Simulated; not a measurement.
## The 2H-MoSSe bilayer (2H stacking) under a gate

Wanted: Fermi level and gate voltage of the 2H-MoSSe bilayer (2H stacking) as it is charged.

Main program and level: unnamed code; plane-wave DFT, PBE-D3(BJ), built-in PAW.

## (1) Starting point

The cell holds 6 atoms: 2 Se, 2 Mo and 2 S. Its edges and angles: a = 3.250 Å, b = 3.250 Å, c = 50.636 Å, α = 90.0°, β = 90.0°, γ = 120.0°. Regions: layer 1: 2H-MoSSe, 3 atoms (1 Se, 1 Mo and 1 S); layer 2: 2H-MoSSe, 3 atoms (1 Se, 1 Mo and 1 S). Vacuum lies along c.

## (2) Relaxation

The starting cell is a guess, so the in-plane lattice and the atoms are relaxed first, with the slab cut off from its images along the normal.

input.yaml

```yaml
crystal:
  lattice:
    - [3.25, 0.0, 0.0]
    - [-1.625, 2.8145825623, 0.0]
    - [0.0, 0.0, 50.6361427554]
  atoms:
    - { symbol: Se, position: [0.3333333333, 0.6666666667, 0.4028742888] }
    - { symbol: Mo, position: [0.0, 0.0, 0.4385884125] }
    - { symbol: S, position: [0.3333333333, 0.6666666667, 0.469883172] }
    - { symbol: Se, position: [0.0, 0.0, 0.530116828] }
    - { symbol: Mo, position: [0.3333333333, 0.6666666667, 0.5658309517] }
    - { symbol: S, position: [0.0, 0.0, 0.5971257112] }
  periodic: [true, true, false]
kpoints:
  mp_grid: { grid: [12, 12, 1] }
hamiltonian:
  xc: pbe
  dispersion: d3bj
scf:
  occupations: { method: fermi_dirac, width: 0.05 }
  convergence: { dr2_threshold: 1.0e-09 }
relax:
  f_tol: 0.004
  max_steps: 90
  cell: {}
output:
  write_potential: true
  write_density: true
  volumetric_format: npy
```

The run is started by

```bash
$ dft run input.yaml --threads 4 --pin off --max-ram 16384MiB --backend cpu --events-out ev --progress --plain --runs-dir out
```

Numbers of over 12 decimals in the logs are rounded to 6 here.

The program printed:

```text
Warning: relax.cell: scf.convergence.dr2_threshold = 1e-9 eV is looser than the 1.5248839739e-10 eV advised for a relaxation that steers and ends on the stress (1e-10 eV for each atom of the cell: 6, times the square of relax.cell.stress_2d_tol = 0.05 N/m over 19.8 Å (the atoms' height at the walk's start and 5 Å past either face), 2.521e-2 GPa, over a crystal's default 0.05). What an SCF threshold leaves in a stress goes as its square root, and in the free energy as the threshold itself, and one threshold admits the most on a small cell: [figures from the program's tests cut] Set scf.convergence.dr2_threshold to 1.5248839739e-10 eV or tighter. [rest of the remark cut]
Engine: dft, aarch64-unknown-linux-gnu
Pseudopotentials: kind: paw
Pseudopotential: Se, paw, valence charge 16, recommended cutoff 420 eV (normal), Se.paw
Pseudopotential: Mo, paw, valence charge 14, recommended cutoff 420 eV (normal), Mo.paw
Pseudopotential: S, paw, valence charge 6, recommended cutoff 420 eV (normal), S.paw
Functional definition: PBE
  parameter kappa = 0.804
  parameter beta = 0.066725
  exchange = pbe_x(kappa = kappa, mu = beta*pi^2/3)
  correlation = pbe_c(beta = beta)
Crystal: 6 atoms, lattice volume = 463.189 Å³
Basis set: ecut = 420 eV, 9229 PW (Γ), exchange–correlation on 48×48×720 points (8 copies of the dense FFT grid, shifted against one another)
Bands: 44, of which v1, the nominal top of the filled ones, is band 36 counted from 1 (35 counted from 0)
Symmetry: 6 space group operations
Space group: P3m1 (ITA 156), of the structure as read, at distance tolerance 7.7e-5 Å
k-points: 19 of 144 (time reversal used)
Non-local potential: Se, projectors of the file, l = 0: 2, l = 1: 2, l = 2: 3, l = 3: 1
Non-local potential: Mo, projectors of the file, l = 0: 3, l = 1: 2, l = 2: 2, l = 3: 1
Non-local potential: S, projectors of the file, l = 0: 2, l = 1: 2, l = 2: 2
PAW form: soft (Blöchl's): semilocal exchange-correlation on the pseudo side does not see the compensation charge
PAW one-centre angular grid: Se, 590 points (default); XC on 64 Gauss nodes
PAW one-centre angular grid: Mo, 590 points (default); XC on 64 Gauss nodes
PAW one-centre angular grid: S, 110 points (default); XC on 64 Gauss nodes
Initial density: superposition of atomic densities (neutral atoms: chi_scale 0, normalization atom), corrected by the library's trained network
Initial wavefunctions: pseudopotential atomic-orbital guess
Functional: x = pbe(κ = 0.804, μ = 0.219515), c = pbe(β = 0.066725)
SCF iter   1: F=—  HF=-22660.998131 eV  |F-HF|=—  |Δ(HF+E_count)|=         —  Δρ=3.48e-3  dr2=2.96e-1  ethr=1.77e-3  ⟨swp⟩=15.9  Hψ=5121  notcnv=0
preconditioner: auto → Resta (q_TF=auto, 2.001 Å⁻¹)  ε∞=2.9  [insulator: Δε(μ)=0.872 eV  Ē_g=7.557 eV  σ=0.050 eV  W_gap=1.00  n_scr=32 (ndim 8)  ℏωp=10.4 eV  f_vac=0.733  D(μ)=0.00/eV (n_scr^D=0)  ε∞_Penn≈2.9  vacuum switching on, ρ_ref=4.1e-3 e/Å³]
SCF iter   2: F=—  HF=-22661.037428 eV  |F-HF|=—  |Δ(HF+E_count)|=   3.93e-2  Δρ=4.14e-3  dr2=7.53e-1  ethr=4.12e-4  ⟨swp⟩=4.2  Hψ=1717  notcnv=0  defer=32  recentre
SCF iter   3: F=—  HF=-22660.983119 eV  |F-HF|=—  |Δ(HF+E_count)|=   5.43e-2  Δρ=1.74e-3  dr2=2.17e-2  ethr=4.12e-4  ⟨swp⟩=3.6  Hψ=1424  notcnv=0  defer=28
SCF iter   4: F=—  HF=-22660.986996 eV  |F-HF|=—  |Δ(HF+E_count)|=   3.88e-3  Δρ=5.92e-4  dr2=7.88e-3  ethr=3.02e-5  ⟨swp⟩=3.3  Hψ=1741  notcnv=0  defer=24
SCF iter   5: F=—  HF=-22660.986513 eV  |F-HF|=—  |Δ(HF+E_count)|=   4.84e-4  Δρ=2.24e-4  dr2=7.32e-4  ethr=1.09e-5  ⟨swp⟩=2.7  Hψ=1139  notcnv=0  defer=24
SCF iter   6: F=—  HF=-22660.986535 eV  |F-HF|=—  |Δ(HF+E_count)|=   2.26e-5  Δρ=1.48e-4  dr2=1.57e-4  ethr=1.02e-6  ⟨swp⟩=3.3  Hψ=1453  notcnv=0  defer=24
SCF iter   7: F=—  HF=-22660.986549 eV  |F-HF|=—  |Δ(HF+E_count)|=   1.40e-5  Δρ=9.93e-5  dr2=1.66e-4  ethr=2.17e-7  ⟨swp⟩=2.9  Hψ=1635  notcnv=0  defer=24
SCF iter   8: F=—  HF=-22660.986543 eV  |F-HF|=—  |Δ(HF+E_count)|=   6.12e-6  Δρ=2.97e-5  dr2=1.25e-5  ethr=2.17e-7  ⟨swp⟩=2.1  Hψ=1013  notcnv=0  defer=24
SCF iter   9: F=—  HF=-22660.986580 eV  |F-HF|=—  |Δ(HF+E_count)|=   3.70e-5  Δρ=2.06e-5  dr2=5.80e-6  ethr=1.74e-8  ⟨swp⟩=3.0  Hψ=1621  notcnv=0  defer=24
SCF iter  10: F=—  HF=-22660.986447 eV  |F-HF|=—  |Δ(HF+E_count)|=   1.33e-4  Δρ=5.67e-6  dr2=2.85e-7  ethr=8.06e-9  ⟨swp⟩=2.9  Hψ=1237  notcnv=0  defer=24
SCF iter  11: F=—  HF=-22660.986447 eV  |F-HF|=—  |Δ(HF+E_count)|=   5.84e-9  Δρ=2.62e-6  dr2=3.17e-8  ethr=3.96e-10  ⟨swp⟩=3.3  Hψ=1724  notcnv=0  defer=24
SCF iter  12: F=—  HF=-22660.986447 eV  |F-HF|=—  |Δ(HF+E_count)|=   4.19e-8  Δρ=7.92e-7  dr2=1.22e-8  ethr=4.40e-11  ⟨swp⟩=3.0  Hψ=1805  notcnv=0  defer=24
SCF iter  13: F=—  HF=-22660.986447 eV  |F-HF|=—  |Δ(HF+E_count)|=   4.19e-9  Δρ=7.53e-7  dr2=2.69e-8  ethr=1.70e-11  ⟨swp⟩=3.1  Hψ=1311  notcnv=0  defer=24
SCF iter  14: F=—  HF=-22660.986447 eV  |F-HF|=—  |Δ(HF+E_count)|=  9.93e-10  Δρ=2.94e-7  dr2=2.44e-9  ethr=1.70e-11  ⟨swp⟩=2.7  Hψ=1097  notcnv=0  defer=24
SCF iter  15: F=-22660.986447 eV  HF=-22660.986447 eV  |F-HF|=1.63e-9  |Δ(HF+E_count)|=  7.28e-12  Δρ=1.57e-7  dr2=3.04e-10  ethr=1.39e-12  ⟨swp⟩=12.1  Hψ=5990  notcnv=0
SCF 1 converged in 15 iterations: F = -22660.986447 eV  dr2 = 3.04e-10
  greatest PAW one-centre occupation: 1.000 electrons in one spin orbital (limit 2), on the Se atom at site 3 (counted from 0), in its partial waves of l = 2
relax step   1: F+E_penalty+E_count = -22660.98644727 eV  Δ(F+E_penalty+E_count) = +0.000e0 eV  max|allowed force component| = 1.547e0 eV/Å  Δτ_max = 0.0000 Å  P = -8.341 N/m  Ω = 463.189 Å³  fix = [c, alpha, beta]  reactions: c -0.000 N/m  (15 SCF iters, accepted)
Crystal: 6 atoms, lattice volume = 457.114 Å³
Basis set: ecut = 420 eV, 9073 PW (Γ), exchange–correlation on 48×48×720 points (8 copies of the dense FFT grid, shifted against one another)
Initial density: handed on by an earlier stage of this run
Initial wavefunctions: those handed on with the density
iter 1 solved again at ethr=4.07e-4 eV; its pass at ethr=3.10e-3 eV (dr2=2.93e-1 eV) is discarded
SCF iter   1: F=—  HF=-22661.017092 eV  |F-HF|=—  |Δ(HF+E_count)|=         —  Δρ=6.58e-3  dr2=3.01e-1  ethr=4.07e-4  ⟨swp⟩=2.0  Hψ=5541  notcnv=0
preconditioner: auto → Resta (q_TF=auto, 2.005 Å⁻¹)  ε∞=2.6  [insulator: Δε(μ)=0.416 eV  Ē_g=8.129 eV  σ=0.050 eV  W_gap=0.97  n_scr=32 (ndim 8)  ℏωp=10.4 eV  f_vac=0.741  D(μ)=0.02/eV (n_scr^D=0)  ε∞_Penn≈2.6  vacuum switching on, ρ_ref=4.8e-3 e/Å³]
SCF iter   2: F=—  HF=-22660.997090 eV  |F-HF|=—  |Δ(HF+E_count)|=   2.00e-2  Δρ=4.44e-3  dr2=1.99e-1  ethr=4.07e-4  ⟨swp⟩=3.7  Hψ=1655  notcnv=0
[...]
SCF iter   8: F=—  HF=-22661.249666 eV  |F-HF|=—  |Δ(HF+E_count)|=   1.45e-5  Δρ=1.90e-5  dr2=8.65e-6  ethr=2.62e-7  ⟨swp⟩=2.3  Hψ=1112  notcnv=0  defer=24
SCF iter   9: F=—  HF=-22661.249659 eV  |F-HF|=—  |Δ(HF+E_count)|=   6.37e-6  Δρ=1.62e-5  dr2=3.54e-6  ethr=1.20e-8  ⟨swp⟩=3.2  Hψ=1500  notcnv=0  defer=24
SCF iter  10: F=—  HF=-22661.249528 eV  |F-HF|=—  |Δ(HF+E_count)|=   1.31e-4  Δρ=4.41e-6  dr2=1.75e-7  ethr=4.92e-9  ⟨swp⟩=3.0  Hψ=1236  notcnv=0  defer=24
SCF iter  11: F=—  HF=-22661.249529 eV  |F-HF|=—  |Δ(HF+E_count)|=   7.83e-8  Δρ=1.79e-6  dr2=2.67e-8  ethr=2.43e-10  ⟨swp⟩=3.7  Hψ=1855  notcnv=0  defer=24
SCF iter  12: F=—  HF=-22661.249529 eV  |F-HF|=—  |Δ(HF+E_count)|=   3.80e-8  Δρ=6.90e-7  dr2=7.18e-9  ethr=3.71e-11  ⟨swp⟩=2.9  Hψ=1354  notcnv=0  defer=24
SCF iter  13: F=—  HF=-22661.249529 eV  |F-HF|=—  |Δ(HF+E_count)|=   5.32e-9  Δρ=4.42e-7  dr2=5.28e-9  ethr=9.98e-12  ⟨swp⟩=3.0  Hψ=1266  notcnv=0  defer=24
SCF iter  14: F=-22661.249529 eV  HF=-22661.249529 eV  |F-HF|=6.37e-10  |Δ(HF+E_count)|=  2.84e-10  Δρ=1.33e-7  dr2=1.68e-10  ethr=1.39e-12  ⟨swp⟩=10.6  Hψ=6858  notcnv=0
SCF 3 converged in 14 iterations: F = -22661.249529 eV  dr2 = 1.68e-10
relax step   3: F+E_penalty+E_count = -22661.24952859 eV  Δ(F+E_penalty+E_count) = -2.631e-1 eV  max|allowed force component| = 3.183e-1 eV/Å  Δτ_max = 0.0943 Å  P = -1.485 N/m  Ω = 453.978 Å³  energy of the carried Pulay correction = +2.614e-4 eV  fix = [c, alpha, beta]  reactions: c -0.000 N/m  (14 SCF iters, accepted)
[...]
relax step   4: F+E_penalty+E_count = -22661.26505273 eV  Δ(F+E_penalty+E_count) = -1.552e-2 eV  max|allowed force component| = 4.463e-2 eV/Å  Δτ_max = 0.0965 Å  P = +0.170 N/m  Ω = 452.894 Å³  energy of the carried Pulay correction = +2.926e-4 eV  fix = [c, alpha, beta]  reactions: c +0.000 N/m  (13 SCF iters, accepted)
[...]
relax step   5: F+E_penalty+E_count = -22661.26524623 eV  Δ(F+E_penalty+E_count) = -1.935e-4 eV  max|allowed force component| = 9.859e-3 eV/Å  Δτ_max = 0.0085 Å  P = +0.056 N/m  Ω = 452.988 Å³  energy of the carried Pulay correction = +2.899e-4 eV  fix = [c, alpha, beta]  reactions: c +0.000 N/m  (11 SCF iters, accepted)
[...]
relax step   6: F+E_penalty+E_count = -22661.26525084 eV  Δ(F+E_penalty+E_count) = -4.607e-6 eV  max|allowed force component| = 2.048e-3 eV/Å  Δτ_max = 0.0012 Å  P = +0.017 N/m  Ω = 453.049 Å³  energy of the carried Pulay correction = +2.881e-4 eV  fix = [c, alpha, beta]  reactions: c +0.000 N/m  (8 SCF iters, accepted)
Initial wavefunctions: pseudopotential atomic-orbital guess (no wavefunctions were taken with the density)
iter 1 solved again at ethr=8.35e-8 eV; its pass at ethr=3.10e-3 eV (dr2=6.01e-5 eV) is discarded
SCF iter   1: F=—  HF=-22661.265130 eV  |F-HF|=—  |Δ(HF+E_count)|=         —  Δρ=1.48e-5  dr2=1.46e-7  ethr=8.35e-8  ⟨swp⟩=6.8  Hψ=9738  notcnv=0
preconditioner: auto → Resta (q_TF=auto, 2.008 Å⁻¹)  ε∞=2.7  [insulator: Δε(μ)=0.871 eV  Ē_g=7.963 eV  σ=0.050 eV  W_gap=1.00  n_scr=32 (ndim 8)  ℏωp=10.5 eV  f_vac=0.741  D(μ)=0.00/eV (n_scr^D=0)  ε∞_Penn≈2.7  vacuum switching on, ρ_ref=4.6e-3 e/Å³]
SCF iter   2: F=—  HF=-22661.264942 eV  |F-HF|=—  |Δ(HF+E_count)|=   1.87e-4  Δρ=7.44e-6  dr2=3.53e-8  ethr=2.03e-10  ⟨swp⟩=4.3  Hψ=2314  notcnv=0
SCF iter   3: F=—  HF=-22661.264942 eV  |F-HF|=—  |Δ(HF+E_count)|=   3.14e-8  Δρ=1.53e-6  dr2=8.57e-9  ethr=4.91e-11  ⟨swp⟩=2.8  Hψ=1631  notcnv=0
SCF iter   4: F=—  HF=-22661.264942 eV  |F-HF|=—  |Δ(HF+E_count)|=   2.23e-9  Δρ=7.86e-7  dr2=1.96e-8  ethr=1.19e-11  ⟨swp⟩=3.6  Hψ=1848  notcnv=0
SCF iter   5: F=—  HF=-22661.264942 eV  |F-HF|=—  |Δ(HF+E_count)|=   1.12e-9  Δρ=3.73e-7  dr2=3.10e-9  ethr=1.19e-11  ⟨swp⟩=1.8  Hψ=951  notcnv=0
SCF iter   6: F=-22661.264942 eV  HF=-22661.264942 eV  |F-HF|=2.62e-10  |Δ(HF+E_count)|=  1.35e-10  Δρ=1.27e-7  dr2=3.21e-10  ethr=1.39e-12  ⟨swp⟩=13.7  Hψ=6992  notcnv=0
SCF 7 converged in 6 iterations: F = -22661.264942 eV  dr2 = 3.21e-10
relax step   7: F+E_penalty+E_count = -22661.26494236 eV  Δ(F+E_penalty+E_count) = +3.085e-4 eV  max|allowed force component| = 2.003e-3 eV/Å  Δτ_max = 0.0000 Å  P = +0.020 N/m  Ω = 453.049 Å³  fix = [c, alpha, beta]  reactions: c +0.000 N/m  stress off target by 2.01e-2 N/m on what of the cell is left free  SCF on the basis re-selected at this cell (its energy is not comparable with the rows above)  (6 SCF iters)
basis re-selected at this cell: Δ(F+E_penalty+E_count) = +3.085e-4 eV, ΔP = +0.003 N/m vs the last step (what re-selecting the basis moved, of the pressure what is left beyond the Pulay correction that the steps carried, after the strain that the cell walked since its last selection, with what the two solves' SCF thresholds leave and, on support functions, any second-order correction that the steps lacked; it is no m [...]
SCF converged after 6 iterations
Free energy (F): -22661.264942 eV
Harris-Foulkes:  -22661.264942 eV  (|F-HF|=2.62e-10)
Internal energy: -22661.264933 eV  (E = F + TS)
E sigma→0 (E₀):  -22661.264937 eV
Entropy (-TS):   -0.000010 eV (-0.002 meV/atom)
Fermi energy:    -4.750013 eV
--- Per-component energies (eV) ---
  E_band       = -2194.020208
  E_kinetic    = 1336.644672
  E_local      = -468542.260667  (includes V_loc(G=0)·N_el)
  E_nonlocal   = -848.866269
  E_hartree    = 233276.228906
  E_xc         = -771.858088
  E_vxc        = -832.346151  (∫ρ·V_xc dr)
  E_paw        = -11425.584007  (= ΣΔE_a)
  E_vpaw       = 140.348560  (= ΣTr[D̂ρ^β])
  E_aug_tail   = -0.001111  (compensation charges beyond the density's cutoff)
  E_ewald      = 224316.793427
  E_disp       = -2.361794  (pairwise vdW)
  E_smearing   = -0.000010  (= −TS)
  E_closure    = -0.000000  (closes the sum)
  Σ components = -22661.264942   (vs F -22661.264942, Δ=0.00e0)
--- Forces (eV/Å), atoms counted from 1 ---
  atom   1  Se     0.00000000     0.00000000     0.00200390
  atom   2  Mo     0.00000000     0.00000000    -0.00137016
  atom   3  S      0.00000000     0.00000000    -0.00090138
  atom   4  Se     0.00000000    -0.00000000     0.00168250
  atom   5  Mo     0.00000000    -0.00000000    -0.00047789
  atom   6  S      0.00000000    -0.00000000    -0.00093165
  max |Σ_I F_I| component: 5.33e-6 eV/Å
--- 2D stress c σ (N/m, compression-positive) ---
        0.020121       0.000000      -0.000000
        0.000000       0.020121      -0.000000
       -0.000000      -0.000000       0.000000
  P = ½ c Tr σ = 0.0201 N/m
--- Band table (eV; the first three rows and the last of 19) ---
  k-point 0: bands = [... 32 lower, -6.4407, -6.4407, -5.7631, -5.1394, -3.0790, -3.0790, -2.7207, -2.7207, ... 4 higher]
  k-point 1: bands = [... 32 lower, -6.5799, -6.4628, -5.7312, -5.2625, -3.2323, -3.0846, -3.0099, -2.7699, ... 4 higher]
  k-point 2: bands = [... 32 lower, -6.8139, -6.5518, -5.9865, -5.5850, -3.7703, -3.3210, -3.2511, -2.8889, ... 4 higher]
  k-point 18: bands = [... 32 lower, -7.9267, -7.4348, -5.9527, -5.3106, -4.2623, -3.6183, -3.2697, -2.5702, ... 4 higher]
  the weakly bound empty levels are not read free of the cell's end (no_gap_told)
--- Relaxed structure (6 steps of the walk, 5 accepted, 1 SCFs on fresh bases) ---
  F+E_penalty+E_count = -22661.26494236 eV   max|allowed force component| = 2.003e-3 eV/Å   (the final SCF, on the basis selected at the relaxed cell)
  cell:  # Å, volume = 453.0487 Å³
    - [3.214229, -2.6475700304398217e-18, 0]
    - [-1.607115, 2.783604, 0]
    - [0, 0, 50.6361427554]
  atoms:
    - { symbol: Se, position: [0.333333, 0.666667, 0.406769] }
    - { symbol: Mo, position: [-2.2397301553989513e-18, -2.775557561562891e-17, 0.440531] }
    - { symbol: S, position: [0.333333, 0.666667, 0.470802] }
    - { symbol: Se, position: [7.029892046348845e-19, -2.775557561562891e-17, 0.529507] }
    - { symbol: Mo, position: [0.333333, 0.666667, 0.563258] }
    - { symbol: S, position: [4.1201490122151514e-18, -2.775557561562891e-17, 0.593553] }
```

Run time: 92 s. Hardware: 4 threads of Arm Neoverse V1, shared host; peak memory 1 GiB.

Relaxation path:

```
step  energy less that of the first step (eV)  largest force component (eV/Å)  volume (Å³)
   1                                   0.0000                          1.5474       463.19
   2                                   0.0174                          2.2712       457.11
   3                                  -0.2631                          0.3183       453.98
   4                                  -0.2786                          0.0446       452.89
   5                                  -0.2788                          0.0099       452.99
   6                                  -0.2788                          0.0020       453.05
  7*                                  -0.2785                          0.0020       453.05
```

Relaxation steps marked * repeat the geometry before them on a plane-wave basis chosen anew for their cell, so energy and pressure can jump there. Relaxation step 2 was tried and not accepted.

Forces are held to the 6 operations that the run works with; a distortion that breaks them can't arise in this run.

```
cell as run  before  after  change
      a (Å)   3.250  3.214  -1.1 %
      b (Å)   3.250  3.214  -1.1 %
```

The atoms that moved most (Å, along periodic axes as changes of fractional coordinates times the final cell, across vacuum about the mean position):

```
atom     dx     dy      dz  length
 Se1  0.000  0.000   0.197   0.197
  S6  0.000  0.000  -0.181   0.181
 Mo5  0.000  0.000  -0.130   0.130
 Mo2  0.000  0.000   0.098   0.098
  S3  0.000  0.000   0.047   0.047
 Se4  0.000  0.000  -0.031   0.031
```

The relaxed structure:

```xyz
6
Lattice="3.2142 0.0000 0.0000 -1.6071 2.7836 0.0000 0.0000 0.0000 50.6361" Properties=species:S:1:pos:R:3
Se    0.0000    1.8557   20.5972
Mo    0.0000    0.0000   22.3068
S     0.0000    1.8557   23.8396
Se    0.0000    0.0000   26.8122
Mo    0.0000    1.8557   28.5212
S     0.0000    0.0000   30.0552
```

The lattice constant a goes from 3.250 to 3.214 Å.

(Part 1 of 4 ends here.)

[Logs are printed without paths, hosts, clocks, repeated set-up lines and the standing remarks that a program may print on its own settings, such as how far it seeks lower states.]

[Hosts, paths, dates, database ids (printed as entryN), source tags and the programs' standing remarks are cut or masked in the printed files.]

[Maps of the electrostatic potential energy from the program leave out the sawtooth potential of an applied field or a dipole correction, so their vacuum need not be flat; planar profiles and work functions include it.]
